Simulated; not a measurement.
# BeCl2 (model cell, started as fluorite): phonons and vibrational spectra

Aim: the vibrations of BeCl2 (model cell, started as fluorite), their spectra, and whether the structure is stable.

Method: DFT PBEsol, scalar-relativistic, plane waves, PAW; PAW set soft_1.

This is a report of a sequence of runs, with most program output left out.

The structure was built from a prototype and need not be the compound's stable phase.

## (1) Starting point

The structure is cubic, space group Fm-3m (No. 225). The conventional cell has a = 5.376 Å, b = 5.376 Å, c = 5.376 Å, α = 90.00°, β = 90.00°, γ = 90.00°. Nearest to Be lie 8 Cl at 2.33 Å. Nearest to Cl lie 4 Be at 2.33 Å. Farther neighbours and most contacts between anions are not listed.

## (2) Rough relaxation

The start is far from rest, so a relaxation with loose tolerances brings it close first.

input.yaml reads:

```yaml
crystal:
  lattice:
    - [0.0, 2.68791, 2.68791]
    - [2.68791, 0.0, 2.68791]
    - [2.68791, 2.68791, 0.0]
  atoms:
    - { symbol: Be, position: [0.0, 0.0, 0.0] }
    - { symbol: Cl, position: [0.25, 0.25, 0.25] }
    - { symbol: Cl, position: [0.75, 0.75, 0.75] }
kpoints:
  mp_grid: { grid: [6, 6, 6] }
hamiltonian:
  xc: pbesol
  pseudopotentials: { kind: paw, paw: { folder: soft_1 }, xc_functional: pbe }
scf:
  occupations: { method: gaussian, width: 0.1 }
output:
  forces: true
  stress: true
  eigenvalues: true
relax:
  adjacent_minimum: "off"
  f_tol: 0.05
  max_steps: 80
  cell: { stress_tol: 0.5 }
```

Started as:

```
> dft run input.yaml --threads 4 --pin off --max-ram 10240MiB --backend cpu --events-out ev --progress --plain --runs-dir out
```

It took 1.1 s on 4 threads of Intel Xeon Platinum 8488C (Sapphire Rapids), shared host; peak memory 0.43 GiB.

The steps of the relaxation:

| step | energy less that of the first step (eV) | largest force component (eV/Å) | pressure (GPa) | volume (Å³) |
| --- | --- | --- | --- | --- |
| 1 | 0.0000 | 0.0000 | 36.31 | 38.84 |
| 2 | -0.8704 | 0.0000 | 14.06 | 44.64 |
| 3 | -1.1182 | 0.0000 | 3.87 | 49.29 |
| 4 | -1.1465 | 0.0000 | 0.74 | 51.31 |
| 5 | -1.1477 | 0.0000 | 0.00 | 51.86 |
| 6* | -1.1496 | 0.0000 | 0.03 | 51.86 |

Relaxation steps marked * repeat the geometry before them on a plane-wave basis chosen anew for their cell, so energy and pressure can jump there.

The run keeps the 48 symmetry operations that it works with, so distortions that break them were not tested.

| conventional cell, symmetrised | before | after | change |
| --- | --- | --- | --- |
| a (Å) | 5.376 | 5.920 | +10.1 % |
| b (Å) | 5.376 | 5.920 | +10.1 % |
| c (Å) | 5.376 | 5.920 | +10.1 % |
| volume (Å³/atom) | 12.95 | 17.29 | +33.5 % |

Final coordinates:

```
Be Cl
1.0
     0.00000    2.95979    2.95979
     2.95979    0.00000    2.95979
     2.95979    2.95979    0.00000
Be Cl
1 2
Cartesian
  0.0000 0.0000 0.0000
  1.4799 1.4799 1.4799
  4.4397 4.4397 4.4397
```

Numbers from this step:

- pressure: 0.02783 GPa
- gap on the k-mesh: 1.898 eV
- volume per atom: 17.29 Å³
- direct gap on mesh: 1.898 eV

In this step the volume went from 12.95 to 17.29 Å³/atom.

## (3) Relaxation

Harmonic phonons are second derivatives at a point where the forces vanish, and they are wanted at zero stress, so atoms and cell are relaxed first.

input.yaml, the sections that differ from step 2:

```yaml
crystal:
  lattice:
    - [0.0, 2.9597871001, 2.9597871001]
    - [2.9597871001, 0.0, 2.9597871001]
    - [2.9597871001, 2.9597871001, 0.0]
  atoms:
    - { symbol: Be, position: [0.0, 0.0, 0.0] }
    - { symbol: Cl, position: [0.25, 0.25, 0.25] }
    - { symbol: Cl, position: [0.75, 0.75, 0.75] }
kpoints:
  mp_grid: { grid: [8, 8, 8] }
scf:
  occupations: { method: gaussian, width: 0.02 }
relax:
  adjacent_minimum: "off"
  f_tol: 0.005
  max_steps: 80
  cell: { stress_tol: 0.05 }
# hamiltonian, output: as in step 2
```

The job ended after 0.69 s (4 threads; peak memory 0.46 GiB).

Little changed from the start: no atom moved by 0.005 Å and no cell edge by 0.1 %.

This step gave:

* pressure: 0.02804 GPa

In this step the volume went from 17.29 to 17.29 Å³/atom.

## (4) Tight relaxation

Phonons need a cell at rest on their own settings, so the relaxation is repeated with tight tolerances on forces and stress on the k mesh and occupations of the first response run.

Changes to input.yaml since step 3:

```diff
@@ -15,3 +15,3 @@
 scf:
-  occupations: { method: gaussian, width: 0.02 }
+  occupations: { method: fixed }
 output:
@@ -22,4 +22,4 @@
   adjacent_minimum: "off"
-  f_tol: 0.005
-  max_steps: 80
-  cell: { stress_tol: 0.05 }
+  f_tol: 0.001
+  max_steps: 60
+  cell: { stress_tol: 0.01 }
```

It took 0.9 s on 4 threads; peak memory 0.45 GiB.

Little changed from the start: no atom moved by 0.005 Å and no cell edge by 0.1 %.

This step gave:

* pressure: -0.009012 GPa
* gap on the k-mesh: 1.900 eV
* volume per atom: 17.30 Å³
* direct gap on mesh: 1.900 eV

The forces vanish by symmetry and the pressure is -0.009 GPa, within the tolerances set. The cell now holds 17.30 Å³/atom.

## (5) Zone-centre response

The zone centre comes first: it holds the modes that light can see, as far as symmetry allows. The response to a homogeneous field gives the Born charges and the dielectric tensor, and its change with displacement the Raman tensors.

input.yaml, the sections that differ from step 4:

```yaml
crystal:
  lattice:
    - [0.0, 2.960324773, 2.960324773]
    - [2.960324773, 0.0, 2.960324773]
    - [2.960324773, 2.960324773, 0.0]
  atoms:
    - { symbol: Be, position: [0.0, 0.0, 0.0] }
    - { symbol: Cl, position: [0.25, 0.25, 0.25] }
    - { symbol: Cl, position: [0.75, 0.75, 0.75] }
output:
  eigenvalues: true
phonons:
  method: dfpt
  dielectric: true
  rigid_motions: translations
  raman: true
# kpoints, hamiltonian, scf: as in step 4
# relax: removed
```

The job ended after 25 s (4 threads; peak memory 0.83 GiB; 96 s of CPU time).

This step gave:

```
sum-rule residual before enforcement                    : 2.49e-4 eV/Å²
miss of the charge sum rule                             : 5.25e-4 e
estimated error of the dielectric tensor                : 0.01089
estimated error of the Born charges                     : 0.009438 e
point group                                             : m-3m
highest optical mode at the zone centre (no LO-TO term) : 219.3 cm⁻¹
lowest optical zone-centre mode                         : -291.8 cm⁻¹
mean high-frequency dielectric constant                 : 4.598
largest Born charge (third of the trace)                : 2.915 e
top of the zone-centre spectrum with the field          : 366.1 cm⁻¹
```

Without the LO-TO term. Patterns of degenerate modes are one choice out of their space. The modes at Γ (shares of kinetic energy by element, %) (negative means imaginary):

| mode | frequency (cm⁻¹) | symmetry | Be % | Cl % |
| --- | --- | --- | --- | --- |
| 1 | -291.8 | T1u | 89 | 11 |
| 2 | -291.8 | T1u | 89 | 11 |
| 3 | -291.8 | T1u | 89 | 11 |
| 4 | 0.0 | acoustic | 11 | 89 |
| 5 | 0.0 | acoustic | 11 | 89 |
| 6 | 0.0 | acoustic | 11 | 89 |
| 7 | 219.3 | T2g | 0 | 100 |
| 8 | 219.3 | T2g | 0 | 100 |
| 9 | 219.3 | T2g | 0 | 100 |

Displacements in mode 3 (-291.8 cm⁻¹), the largest set to 1:
```
Be1  1.00  0.00  0.00
Cl2 -0.13  0.00  0.00
Cl3 -0.13  0.00  0.00
```

Displacements in mode 9 (219.3 cm⁻¹), the largest set to 1:
```
Be1  0.00  0.00  0.00
Cl2 -1.00 -0.08 -0.51
Cl3  1.00  0.08  0.51
```

Optical modes at the zone centre, without and with the macroscopic field of the longitudinal modes; each column is sorted by frequency, so a row need not hold one and the same mode. Modes with and without the field, by row:

| rank among optical modes | no field (cm⁻¹) | q along (1, 0, 0) (cm⁻¹) |
| --- | --- | --- |
| 1 | -291.8 | -291.8 |
| 2 | -291.8 | -291.8 |
| 3 | -291.8 | 219.3 |
| 4 | 219.3 | 219.3 |
| 5 | 219.3 | 219.3 |
| 6 | 219.3 | 366.1 |

Born charge (rows field, columns displacement) (e), principal values of the symmetric part by kind of site:

| atom | atoms with these values | low | middle | high | mean |
| --- | --- | --- | --- | --- | --- |
| Be1 | 1 | 2.91 | 2.91 | 2.91 | 2.91 |
| Cl2 | 2 | -1.46 | -1.46 | -1.46 | -1.46 |

In full for Cl2:

```
-1.46  0.00  0.00
 0.00 -1.46  0.00
 0.00  0.00 -1.46
```

High-frequency dielectric tensor:

```
4.60 0.00 0.00
0.00 4.60 0.00
0.00 0.00 4.60
```

Activity x (w_L - w)^4 (n + 1)/w, 532 nm, 300 K; imaginary modes are left out; the tensors are static ones, while 532 nm light lies above the computed direct gap, where resonance would change the heights; modes without the macroscopic field alone. Lines of the Raman spectrum (strongest = 100):

| position (cm⁻¹) | label | relative intensity |
| --- | --- | --- |
| 219 | T2g | 100 |

Before it was imposed, the acoustic sum rule was missed by 2.5e-4 eV/Å² and the charge sum rule by 5.3e-4 e. Small misses are needed for a sound result but don't prove that mesh and cutoff are converged. The lowest optical mode is imaginary, 291.8i cm⁻¹, so the energy falls along it.

## (6) Phonons on a q mesh

Stability and thermal properties need the whole zone. Linear response on a 4×4×4 q mesh gives force constants as far as a supercell of that size would, and the tensors from the zone-centre run are typed in so that the long-range dipole term is interpolated apart.

input.yaml, the sections that differ from step 5:

```yaml
phonons:
  method: dfpt
  qmesh: [4, 4, 4]
  temperatures: { t_max: 1000, t_step: 50 }
  qpath:
    path:
      - [[0.0, 0.0, 0.0], [0.5, 0.0, 0.5], [0.625, 0.25, 0.625]]
      - [[0.375, 0.375, 0.75], [0.0, 0.0, 0.0], [0.5, 0.5, 0.5], [0.5, 0.25, 0.75], [0.5, 0.0, 0.5]]
    npoints: 10
  non_analytic_term:
    high_frequency_dielectric_tensor: [[4.5976, 0.0, 0.0], [0.0, 4.5976, 0.0], [0.0, 0.0, 4.5976]]
    born_effective_charges:
      - { species: Be, tensor: [[2.9149, 0.0, 0.0], [0.0, 2.9149, 0.0], [0.0, 0.0, 2.9149]] }
      - { species: Cl, tensor: [[-1.4575, 0.0, 0.0], [0.0, -1.4575, 0.0], [0.0, 0.0, -1.4575]] }
      - { species: Cl, tensor: [[-1.4575, 0.0, 0.0], [0.0, -1.4575, 0.0], [0.0, 0.0, -1.4575]] }
    source: "zone-centre run at this cell"
# crystal, kpoints, hamiltonian, scf, output: as in step 5
```

Run time: 41 s. Hardware: 4 threads; peak memory 1.1 GiB; 2.6 min of CPU time.

Numbers from this step:

```yaml
sum_rule_residual_before_enforcement: 8.25e-5 eV/Å²
lowest_frequency_on_the_path: -334.0 cm⁻¹
highest_frequency_on_the_path_or_at_a_solved_wavevector: 383.4 cm⁻¹
lowest_mode_on_the_q_mesh_acoustic_modes_at_gamma_apart: -333.8 cm⁻¹
```

Frequencies (cm⁻¹) solved at each irreducible wavevector; negative means imaginary. Frequencies by wavevector, by row:

| q in reciprocal lattice units | star | mode 1 | mode 2 | mode 3 | mode 4 | mode 5 | mode 6 | mode 7 | mode 8 | mode 9 |
| --- | --- | --- | --- | --- | --- | --- | --- | --- | --- | --- |
| 0 0 0 | 1 | -291.8 | -291.8 | -291.8 | 0 | 0 | 0 | 219.3 | 219.3 | 219.3 |
| 0 0 0.25 | 8 | -310.5 | -310.5 | -123.3 | 107.5 | 107.5 | 195.1 | 216.8 | 216.8 | 320.8 |
| 0 0 -0.5 | 4 | -326.7 | -326.7 | -222 | 166.6 | 166.6 | 193.1 | 201 | 201 | 292 |
| 0 0.25 0.25 | 6 | -323.6 | -323.6 | -131.1 | -131.1 | -54.1 | 227.8 | 263.3 | 263.3 | 381.9 |
| 0 0.25 -0.5 | 24 | -330.1 | -308.2 | -209.7 | -170.2 | -118.3 | 236.6 | 264.2 | 273.7 | 301.5 |
| 0 0.25 -0.25 | 12 | -316.7 | -311.3 | -182.5 | -140.4 | 112.5 | 198.2 | 220.1 | 246.9 | 303.6 |
| 0 -0.5 -0.5 | 3 | -333.8 | -333.8 | -271.5 | -197.9 | -197.9 | 286.2 | 286.2 | 311.6 | 383.4 |
| 0.25 -0.5 -0.25 | 6 | -328.6 | -236 | -228.9 | -225.8 | -225.8 | 237.2 | 237.2 | 295.5 | 305.5 |

Interpolated from a 4×4×4 q mesh, with the LO-TO term (at Γ the limit along the path; where Γ stands inside the path, tables give the limit on arrival). The phonon branches at the labelled points (cm⁻¹):

| point | branch 1 | branch 2 | branch 3 | branch 4 | branch 5 | branch 6 | branch 7 | branch 8 | branch 9 |
| --- | --- | --- | --- | --- | --- | --- | --- | --- | --- |
| Γ | -292 | -292 | 0 | 0 | 0 | 219 | 219 | 219 | 366 |
| halfway | -324 | -324 | -131 | -131 | -54 | 228 | 263 | 263 | 382 |
| X | -334 | -334 | -272 | -198 | -198 | 286 | 286 | 312 | 383 |
| halfway | -334 | -321 | -265 | -201 | -185 | 282 | 283 | 311 | 344 |
| U | -333 | -284 | -248 | -228 | -147 | 262 | 270 | 274 | 308 |
| jump to K | -333 | -284 | -248 | -228 | -147 | 262 | 270 | 274 | 308 |
| halfway | -327 | -299 | -142 | -36 | 166 | 180 | 203 | 236 | 318 |
| Γ | -292 | -292 | 0 | 0 | 0 | 219 | 219 | 219 | 366 |
| halfway | -310 | -310 | -123 | 108 | 108 | 195 | 217 | 217 | 321 |
| L | -327 | -327 | -222 | 167 | 167 | 193 | 201 | 201 | 292 |
| halfway | -329 | -298 | -238 | -114 | -103 | 209 | 237 | 271 | 295 |
| W | -329 | -236 | -229 | -226 | -226 | 237 | 237 | 296 | 306 |
| halfway | -333 | -307 | -259 | -207 | -177 | 267 | 290 | 310 | 311 |
| X | -334 | -334 | -272 | -198 | -198 | 286 | 286 | 312 | 383 |

Tetrahedra on a 20×20×20 mesh, mean over bins of 10 cm-1. Interpolated from a 4×4×4 q mesh. Phonon density of states against wavenumber; read off at these points:

| wavenumber (cm⁻¹) | phonon density of states (1/cm⁻¹/cell) |
| --- | --- |
| -335 | 0.0192 |
| -325 | 0.0853 |
| -315 | 0.0429 |
| -295 | 0.0145 |
| -275 | 0.00461 |
| -255 | 0.00422 |
| -235 | 0.0152 |
| -225 | 0.0172 |
| -215 | 0.0147 |
| -195 | 0.0152 |
| -175 | 0.0152 |
| -155 | 0.0134 |
| -145 | 0.0123 |
| -125 | 0.0103 |
| -105 | 0.00839 |
| -85 | 0.00645 |
| -65 | 0.00444 |
| -45 | 0.00331 |
| -25 | 0.00264 |
| -5 | 0.00244 |
| 15 | 0.00251 |
| 35 | 0.00273 |
| 55 | 0.00266 |
| 75 | 0.003 |
| 95 | 0.00365 |
| 115 | 0.00434 |
| 135 | 0.00507 |
| 155 | 0.00691 |
| 175 | 0.00414 |
| 195 | 0.0150 |
| 205 | 0.0201 |
| 225 | 0.0278 |
| 235 | 0.0390 |
| 245 | 0.0366 |
| 265 | 0.0285 |
| 285 | 0.0228 |
| 305 | 0.0418 |
| 325 | 0.0074 |
| 345 | 0.00527 |
| 365 | 0.00413 |
| 385 | 1.1e-4 |

The partial phonon density of states has structure finer than the step of the table below, so its rows give means over 20 cm⁻¹, whole bins alone (the curve runs from -344 to 405 cm⁻¹). Peaks (cm⁻¹: height): Be -324.9: 0.0651; Cl -324.9: 0.00569, -183.7: 0.0127, 235.3: 0.0331, 301.2: 0.0312.

Phonopy on the run's constants, 17x17x17 mesh, Gaussian sigma 5.3 cm-1. Interpolated from a 4×4×4 q mesh. The partial phonon density of states by wavenumber; means over each step; values in 1/cm⁻¹/cell:

| wavenumber (cm⁻¹) | Be | Cl |
| --- | --- | --- |
| -320 | 0.0499 | 0.00512 |
| -300 | 0.0167 | 0.00316 |
| -280 | 0.00450 | 0.00192 |
| -260 | 0.00136 | 0.00316 |
| -240 | 0.00380 | 0.00777 |
| -220 | 0.00457 | 0.0109 |
| -200 | 0.00295 | 0.0117 |
| -180 | 0.00263 | 0.0122 |
| -160 | 0.00229 | 0.0119 |
| -140 | 0.00171 | 0.0101 |
| -120 | 0.00128 | 0.00842 |
| -100 | 0.00112 | 0.00716 |
| -80 | 6.9e-4 | 0.00550 |
| -60 | 6.6e-4 | 0.00434 |
| -40 | 3.4e-4 | 0.00280 |
| -20 | 1.7e-4 | 0.00110 |
| 0 | 6.6e-5 | 6.8e-4 |
| 20 | 1.7e-4 | 0.00128 |
| 40 | 3.5e-4 | 0.00268 |
| 60 | 3.0e-4 | 0.00301 |
| 80 | 2.4e-4 | 0.00338 |
| 100 | 2.3e-4 | 0.00394 |
| 120 | 2.4e-4 | 0.00438 |
| 140 | 2.5e-4 | 0.00499 |
| 160 | 2.6e-4 | 0.00538 |
| 180 | 6.9e-4 | 0.00716 |
| 200 | 0.00209 | 0.0157 |
| 220 | 0.00343 | 0.0222 |
| 240 | 0.00500 | 0.0311 |
| 260 | 0.00322 | 0.0270 |
| 280 | 0.00235 | 0.0238 |
| 300 | 0.00605 | 0.0265 |
| 320 | 0.00491 | 0.00685 |
| 340 | 0.00443 | 0.00125 |
| 360 | 0.00361 | 5.3e-4 |
| 380 | 0.00165 | 1.1e-4 |

Symmetry leaves 8 wavevectors to solve. The lowest mode among them, the acoustic zeros apart, lies at q = (0, -0.5, -0.5) and is imaginary, 333.8i cm⁻¹, so the energy falls along it.

## (7) Isotope substitution

An isotope changes the mass and not the force constants, so no new electronic calculation is needed; the shifts show which modes move this element.

The same force constants with the mass of Cl changed from 35.450 to 36.966 u (phonopy, no LO-TO term). Both lists are sorted by frequency; levels can cross, so a row need not hold one and the same mode. Modes under 3 cm⁻¹ are left out. Isotope shifts, by row:

| q | rank | natural mass (cm⁻¹) | changed mass (cm⁻¹) |
| --- | --- | --- | --- |
| 0 0 0 | 1 | -291.8 | -291.1 |
| 0 0 0 | 2 | -291.8 | -291.1 |
| 0 0 0 | 3 | -291.8 | -291.1 |
| 0 0 0 | 7 | 219.3 | 214.7 |
| 0 0 0 | 8 | 219.3 | 214.7 |
| 0 0 0 | 9 | 219.3 | 214.7 |
| 0 0 0.25 | 1 | -310.5 | -309.9 |
| 0 0 0.25 | 2 | -310.5 | -309.9 |
| 0 0 0.25 | 3 | -123.3 | -121.6 |
| 0 0 0.25 | 4 | 107.5 | 105.4 |
| 0 0 0.25 | 5 | 107.5 | 105.4 |
| 0 0 0.25 | 6 | 195.1 | 191.2 |
| 0 0 0.25 | 7 | 216.8 | 212.4 |
| 0 0 0.25 | 8 | 216.8 | 212.4 |
| 0 0 0.25 | 9 | 320.8 | 318.2 |
| 0 0 -0.5 | 1 | -326.7 | -326.1 |
| 0 0 -0.5 | 2 | -326.7 | -326.1 |
| 0 0 -0.5 | 3 | -222 | -220.2 |
| 0 0 -0.5 | 4 | 166.6 | 163.1 |
| 0 0 -0.5 | 5 | 166.6 | 163.1 |
| 0 0 -0.5 | 6 | 193.1 | 189.1 |
| 0 0 -0.5 | 7 | 201 | 197.2 |
| 0 0 -0.5 | 8 | 201 | 197.2 |
| 0 0 -0.5 | 9 | 292 | 288.3 |
| 0 0.25 0.25 | 1 | -323.6 | -323 |
| 0 0.25 0.25 | 2 | -323.6 | -323 |
| 0 0.25 0.25 | 3 | -131.1 | -128.5 |
| 0 0.25 0.25 | 4 | -131.1 | -128.5 |
| 0 0.25 0.25 | 5 | -54.13 | -53.01 |
| 0 0.25 0.25 | 6 | 227.8 | 223.4 |
| 0 0.25 0.25 | 7 | 263.3 | 258.1 |
| 0 0.25 0.25 | 8 | 263.3 | 258.1 |
| 0 0.25 0.25 | 9 | 381.9 | 381.4 |

A mode of this element alone would shift by -2.07 %. The highest zone-centre frequency without the field goes from 219.3 to 214.7 cm⁻¹ (-2.1 %).

## (8) Outcome

| Quantity | Value |
| --- | --- |
| space group after relaxation (within 0.01 Å) | Fm-3m |
| volume per atom | 17.3 Å³ |
| gap on the k-mesh | 1.90 eV |
| highest optical mode at the zone centre (no LO-TO term) | 219 cm⁻¹ |
| top of the zone-centre spectrum with the field | 366 cm⁻¹ |
| lowest optical zone-centre mode | -292 cm⁻¹ |
| mean high-frequency dielectric constant | 4.60 |
| largest Born charge (third of the trace) | 2.91 e |
| lowest mode on the q mesh (acoustic modes at Γ apart) | -334 cm⁻¹ |
| highest frequency on the path or at a solved wavevector | 383 cm⁻¹ |
| imaginary modes on the 4×4×4 q mesh | yes |

What this shows: Modes are clearly imaginary (beyond 10i cm⁻¹) at 8 of the 8 irreducible wavevectors, most at q = (0, -0.5, -0.5) (333.8i cm⁻¹), so this structure is not a minimum of the energy. Without the field, the optical modes at Γ span -292 to 219 cm⁻¹ (negative means imaginary). The highest mode in this list at Γ, 219.3 cm⁻¹, is mostly motion of Cl (100 % of the kinetic energy). With the macroscopic field of the longitudinal modes the top of the zone-centre spectrum lies at 366 cm⁻¹, against 219 cm⁻¹ without it. Averaged over orientations, the strongest Raman line at 532 nm and 300 K is at 219 cm⁻¹. The tensors are the static, non-resonant ones, while 532 nm light (2.33 eV) lies above the computed gap. The program warns that the interpolation holds no quadrupole term, so branches close to Γ can be off in this crystal. The PAW files were made for PBE and serve the other functionals too. The starting cell was built on a prototype and not taken from a measurement, so the phase need not exist. These are harmonic frequencies at zero temperature: anharmonic shifts, linewidths and thermal expansion are left out.

[Logs are printed without paths, hosts, clocks, repeated set-up lines and the standing remarks that a program may print on its own settings, such as how far it seeks lower states.]

[Hosts, paths, dates, database ids (printed as entryN), source tags and the programs' standing remarks are cut or masked in the printed files.]
